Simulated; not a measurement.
# Settings and their price: twisted Zr2CO2 MXene bilayer, 38.21° (70 atoms)

The cell holds 70 atoms: 14 C, 28 Zr and 28 O. Its edges and angles: a = 8.757 Å, b = 8.757 Å, c = 28.150 Å, α = 90.0°, β = 90.0°, γ = 120.0°. It derives from Zr2CO2 (Zr2CO2 MXene). Zr2CO2 MXene (a = 3.31 Å) under Zr2CO2 MXene (a = 3.31 Å), bilayer, commensurate cell of 7 unit cells a layer, twist 38.21 deg; facing planes 2.95 Å apart; 16 Å of vacuum; layers as built, displaced by a Gaussian of 0.01 Å. Regions: layer 1, 35 atoms (7 C, 14 Zr and 14 O); layer 2, 35 atoms (7 C, 14 Zr and 14 O). Vacuum lies along c.

Geometry: as in the input.

Reference run: Kohn-Sham DFT, PBE+D3(BJ), PAW (set soft_2), plane waves, cutoff 420 eV, k-mesh 3×3×1, fixed occupations.

| Item | Value |
| --- | --- |
| r.m.s. force component | 0.3155 eV/Å |
| gap (highest filled to lowest empty level) | 1.101 eV |
| SCF cycles | 10 |
| time | 9 min on 4 threads of Arm Neoverse V1, shared host |

Q: Estimate how much each variant changes the results, and its time and memory.
- dispersion D4
- k-mesh 4×4×1
- isolated slab (cell lengthened by the program)
- functional LDA (no dispersion)
- cutoff 250 eV
- Γ point alone

Differences are against the plane-wave reference (Kohn-Sham DFT, PBE+D3(BJ), PAW (set soft_2), plane waves), whose r.m.s. force component is 0.316 eV/Å. Energies are set beside the reference only for runs with its functional, potentials and electron count. Times are for 4 threads of Arm Neoverse V1, shared host. The reference's time includes Bader charges and grids, which some other runs skip.

| run | Δ force, r.m.s. (meV/Å) | share of r.m.s. force (%) | Δ energy (meV/atom) | Δ gap (eV) | cycles | time | host memory (GiB) |
| --- | --- | --- | --- | --- | --- | --- | --- |
| reference | - | - | - | - | 10 | 9 min | 5.9 |
| dispersion D4 | 24.7 | 7.84 | - | 0 | 10 | 5.4 min | 5.9 |
| k-mesh 4×4×1 | 0.481 | 0.152 | -0.0498 | -0.108 | 10 | 10 min | 6.0 |
| isolated slab (cell lengthened by the program) | 0.536 | 0.170 | 0.304 | 0.0039 | 12 | 11 min | 7.2 |
| functional LDA (no dispersion) | 212 | 67.2 | - | -0.0602 | 10 | 5.1 min | 5.8 |
| cutoff 250 eV | 233 | 74.0 | 919 | -0.0456 | 12 | 2.7 min | 5.3 |
| Γ point alone | 79.4 | 25.2 | -0.359 | 0.527 | 10 | 31 s | 2.1 |

Among the changes of functional, dispersion, potentials or spin set against this reference, functional LDA (no dispersion) moves the forces most, by 212 meV/Å r.m.s. (67 %). Among numerical settings the force difference runs from 0.48 meV/Å (k-mesh 4×4×1) to 233 meV/Å (cutoff 250 eV). 

[Hosts, paths, dates, database ids (printed as entryN), source tags and the programs' standing remarks are cut or masked in the printed files.]
